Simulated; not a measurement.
# Elastic constants C₁₁ and C₁₂ of rock-salt TaN from biaxial (001) strain, and the stress in a mismatched film

A (001) film of rock-salt TaN grown in registry with a cubic substrate is strained in its plane and free along its normal. The stress it carries helps to decide whether it bends the wafer, cracks or peels. Strained-layer calculations of this same geometry yield C₁₁ and C₁₂, which should then also predict the response to a pull along [001] and to pressure. The first attempt at the film stress below contains an error, which a check exposes and which is then corrected.

## Hooke's law for a layer with a free normal

For small strains along the cube axes, a cubic crystal obeys

σ₁ = C₁₁ε₁ + C₁₂(ε₂ + ε₃)

and its cyclic permutations. The third constant, C₄₄, multiplies only shear strains, which are absent here.

In the layer, ε₁ = ε₂ = ε and ε₃ = ε′. The free normal requires

σ₃ = 2C₁₂ε + C₁₁ε′ = 0,

so that

D = −ε′/ε = 2C₁₂/C₁₁.

The in-plane stress is σ = (C₁₁ + C₁₂)ε + C₁₂ε′. Putting in ε′ = −Dε gives the biaxial modulus

M = σ/ε = C₁₁ + C₁₂ − 2C₁₂²/C₁₁.

With C₁₂ = DC₁₁/2, this becomes M = C₁₁(1 + D/2 − D²/2), and therefore

C₁₁ = M/(1 + D/2 − D²/2).

Real stresses also contain higher powers, σ = Mε + bε² + cε³. The least-squares line through the origin has the slope

Σεσ/Σε² = M + b Σε³/Σε² + c Σε⁴/Σε².

For a pair of strains ±ε the sum Σε³ vanishes, and with it the third-order elastic term b. A remainder cε² stays. The same holds for the slope of ε′.

| quantity | symbol | value | unit | origin |
| --- | --- | --- | --- | --- |
| misfit to the substrate | f | 0.7 | % | chosen condition |

Series under biaxial strain in the (001) plane: imposed strain ε, free strain ε′ (along the normal) and mean in-plane stress σ (tension positive), both from their values at ε = 0 (computed: unnamed code, plane waves, PAW, PBEsol, atoms relaxed at each strain):

| ε (%) | ε′ (%) | σ (GPa) | ε² | ε·ε′ | ε·σ |
| --- | --- | --- | --- | --- | --- |
| −1.0 | 0.453 | −8.946 | 1.00 | −0.453 | 8.946 |
| 1.0 | −0.444 | 7.766 | 1.00 | −0.444 | 7.766 |
| sum |  |  | 2.00 | −0.897 | 16.712 |

The stresses come from density-functional calculations with the PBEsol functional. The small stress that the cell shows at zero strain has been subtracted from every row.

## The two constants

D = −Σεε′/Σε² = 0.897/2.00 = 0.4485

Strains are in per cent, so the stress slope needs a factor of 100:

M = 100 × 16.712/2.00 = 835.6 GPa

C₁₁ = 835.6/(1 + 0.4485/2 − 0.4485²/2) = 743.6 GPa

C₁₂ = 0.4485 × 743.6/2 = 166.8 GPa

Differentiating ln C₁₁ at fixed M shows how an error in D spreads:

∂ln C₁₁/∂ln D = D(D − ½)/(1 + D/2 − D²/2) = 0.4485 × (0.4485 − 0.5)/(1 + 0.4485/2 − 0.4485²/2) = −0.021

C₁₁ hardly notices D, because D lies close to ½, where the denominator is flat. C₁₂ takes almost the whole relative error.

## Uniaxial stress along [001]

Now ε₃ = ε is imposed and the two sides are free, with ε₁ = ε₂ = ε′. From σ₁ = (C₁₁ + C₁₂)ε′ + C₁₂ε = 0,

ν = −ε′/ε = C₁₂/(C₁₁ + C₁₂) = 166.8/(743.6 + 166.8) = 0.183.

The axial stress is σ₃ = C₁₁ε + 2C₁₂ε′, hence

E = C₁₁ − 2C₁₂²/(C₁₁ + C₁₂) = (C₁₁ − C₁₂)(C₁₁ + 2C₁₂)/(C₁₁ + C₁₂).

With C₁₁ + 2C₁₂ = 743.6 + 2 × 166.8 = 1077 GPa,

E = (743.6 − 166.8) × 1077/(743.6 + 166.8) = 682.4 GPa.

A separate series, with the axial strain imposed and the sides relaxed, tests both predictions through the same slope formulas.

Series under uniaxial stress along [001]: imposed strain ε, free strain ε′ (across the axis) and axial stress σ (tension positive), both from their values at ε = 0 (computed: unnamed code, plane waves, PAW, PBEsol, atoms relaxed at each strain):

| ε (%) | ε′ (%) | σ (GPa) | ε² | ε·ε′ | ε·σ |
| --- | --- | --- | --- | --- | --- |
| −1.0 | 0.189 | −7.187 | 1.00 | −0.189 | 7.187 |
| 1.0 | −0.177 | 6.416 | 1.00 | −0.177 | 6.416 |
| sum |  |  | 2.00 | −0.366 | 13.603 |

## Bulk modulus

Equal strains ε on all axes give −P = (C₁₁ + 2C₁₂)ε, while ln V changes by 3ε. Thus

B = −dP/d ln V = (C₁₁ + 2C₁₂)/3 = 1077/3 = 359.0 GPa.

The test is −ΔP/Δ ln V between two volumes on either side of rest.

Volume series: pressure either side of rest (computed: unnamed code, plane waves, PAW, PBEsol, atoms relaxed at each volume):

| V/V₀ | P (GPa) |
| --- | --- |
| 0.980 | 7.555 |
| 1.020 | −6.782 |

## Stress in the film

Let the misfit f stretch the film in its plane. The film is strained by f along [100], and C₁₁ connects the stress along an axis with the strain along that axis:

σ = C₁₁f = 743.6 × 0.7/100 = 5.21 GPa.

The biaxial series offers a check, since its layers are such films at 1 % strain. The same recipe gives 7.436 GPa there. The calculated stresses are 7.766 GPa in tension and 8.946 GPa in compression, both larger. The recipe fails on the very data from which C₁₁ was drawn.

The fault is in the choice of modulus. C₁₁ alone applies when one axis is strained and the other two are held. The film is strained along two axes and relaxes along the third. The second in-plane strain adds C₁₂f to the stress, and the contraction along the normal removes only DC₁₂f. The proper modulus is M, which exceeds C₁₁ by 92.0 GPa:

σ = Mf = 835.6 × 0.7/100 = 5.85 GPa.

At 1 % this modulus gives 8.356 GPa, the mean size of the two calculated stresses, as it must. The strain along the normal has the size

|ε⊥| = Df = 0.4485 × 0.7 = 0.314 %,

a contraction for a stretched film.

The linear result lies between tension and compression. The sizes of the two stresses at 1 % differ by about 1.2 GPa, so the quadratic term there is about 0.6 GPa. Scaled with ε², it is about 0.3 GPa at the film's strain: a stretched film carries that much less than the linear value, a compressed one that much more.

## How far the numbers hold

| quantity | this estimate | held against | unit | estimate less reference |
| --- | --- | --- | --- | --- |
| Young's modulus along [001] | 682.4 | 680.2 (a) | GPa | +2.2 (+0.3 %) |
| Poisson's ratio | 0.183 | 0.183 (a) | – | 0 (+0.0 %) |
| bulk modulus, against −ΔP/Δ ln V of the two volumes | 359.0 | 358.4 (b) | GPa | +0.60 (+0.2 %) |

(a) Full calculation: unnamed code, plane waves, PAW, PBEsol, atoms relaxed at each strain, slopes through the origin as in the table.

(b) Full calculation: unnamed code, plane waves, PAW, PBEsol, atoms relaxed at each volume.

Poisson's ratio agrees to every digit given. The bulk modulus agrees to within what a change of k mesh can do to the stresses of a metal, and the volume series does use a different cell and mesh. Its runs also carried a warning of loose self-consistency for the stress.

Young's modulus is 2.2 GPa too high, which at 1 % strain means about 0.02 GPa of stress. The stress left on the relaxed sides, at most a few thousandths of a GPa, is too small to explain this, since only the fraction 2ν of it reaches the axial stress. The cubic term cε², which survives in both slopes and need not be equal for the two loadings, is large enough: further biaxial runs at ±2 % give a slope about 14 GPa above M, and since the remainder grows with ε², a third of that rise, roughly 5 GPa, already sits in M at 1 %. How much of this the uniaxial slope shares is not worked out here.

All three references come from the same functional, so they confirm the tensor algebra and the relaxations, not the stiffness of a real film. Rock-salt TaN is metastable, and lattice-dynamics calculations find unstable short-wavelength phonons in the perfect stoichiometric crystal. In the calculations used here the atoms keep their symmetric sites, so such distortions do not enter. Real films usually contain vacancies, which help to stabilise the structure and alter its stiffness, and a thick film can shed part of its misfit stress through dislocations. For such films these doubts outweigh the few tenths of a per cent in the comparison.

Measured cost of this study's runs, whether or not they are used above (PBEsol, TaN, cutoff 600 eV), on shared hosts:

| run | atoms | k-mesh | hardware | runs | wall time |
| --- | --- | --- | --- | --- | --- |
| cell relaxation | 2 | 17×17×17 | 4 threads of Intel Xeon Platinum 8375C at 2.90GHz (Ice Lake) | 1 | 6.1 s |
| cell relaxation | 4 | 14×14×10 | 4 threads of Intel Xeon Platinum 8375C at 2.90GHz (Ice Lake) | 7 | 10 to 17 s each |
| cell relaxation | 2 | 17×17×17 | 4 threads of Arm Neoverse V1 | 2 | 6.6 to 7 s each |
| cell relaxation | 4 | 14×14×10 | 4 threads of Arm Neoverse V1 | 7 | 17 to 21 s each |
| relaxation of atoms | 2 | 17×17×17 | 4 threads of Arm Neoverse V1 | 7 | 1.4 to 2 s each |
